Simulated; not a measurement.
Entries from a set of simulations; values are calculated unless marked as measured.

**YC (built on the sites of a database entry of ScC): from the cell to its phonons**

It takes space group Fm-3m (No. 225, cubic). Conventional cell: a = 5.033 Å, b = 5.033 Å, c = 5.033 Å, α = 90.00°, β = 90.00°, γ = 90.00°. Y has 6 C at 2.52 Å nearest. Nearest to C lie 6 Y at 2.52 Å. Farther neighbours are not listed.

```xyz
2
Lattice="0.0000 2.5164 2.5164 2.5164 0.0000 2.5164 2.5164 2.5164 0.0000" Properties=species:S:1:pos:R:3 pbc="T T T"
Y     0.0000    0.0000    0.0000
C     2.5164    2.5164    2.5164
```

* method: DFT PBEsol, scalar-relativistic, plane waves, PseudoDojo norm-conserving pseudopotentials
* program: unnamed code
* settings of one run: cutoff 1115.67 eV, 12×12×12 k-mesh, 4×4×4 q-mesh, Methfessel-Paxton occupations, smearing width 0.15 eV
* cost: 4 runs, 12 min in all on 4 threads of Arm Neoverse N1, shared host (the runs of this entry)
* notes: The structure was built from a prototype and need not be the compound’s stable phase. The program’s warnings: eigensolver not converged. With no gap, or one that is small against the smearing, the frequencies hang on the k mesh and the smearing, most of all near Kohn anomalies. The phonon runs are without spin polarisation, although the cell has an odd electron count. A phonon run warned that its eigensolver left some bands unconverged in a pass. The starting cell was built on a prototype and not taken from a measurement, so the phase need not exist. These are harmonic frequencies at zero temperature: anharmonic shifts, linewidths and thermal expansion are left out.
* space group after relaxation (within 0.01 Å): Fm-3m
* volume per atom: 15.9 Å³
* electronic character: no gap on this mesh
* highest optical mode at the zone centre (no LO-TO term): 358 cm⁻¹
* lowest optical zone-centre mode: 358 cm⁻¹
* lowest mode on the q mesh (acoustic modes at Γ apart): 104 cm⁻¹
* highest frequency on the path or at a solved wavevector: 456 cm⁻¹
* zero-point energy per atom: 45.9 meV
* heat capacity at 300 K: 22.0 J/(mol atoms K)
* vibrational entropy at 300 K: 24.5 J/(mol atoms K)
* Debye temperature (second moment): 492 K
* imaginary modes on the 4×4×4 q mesh: none

The structure is a minimum as far as tested: no mode is imaginary at the 8 irreducible wavevectors of the 4×4×4 mesh, and the softest away from the acoustic zeros lies at 104 cm⁻¹. The optical modes at Γ form one degenerate level at 358 cm⁻¹.

[Logs are printed without paths, hosts, clocks, repeated set-up lines and the standing remarks that a program may print on its own settings, such as how far it seeks lower states.]

[Hosts, paths, dates, database ids (printed as entryN), source tags and the programs' standing remarks are cut or masked in the printed files.]
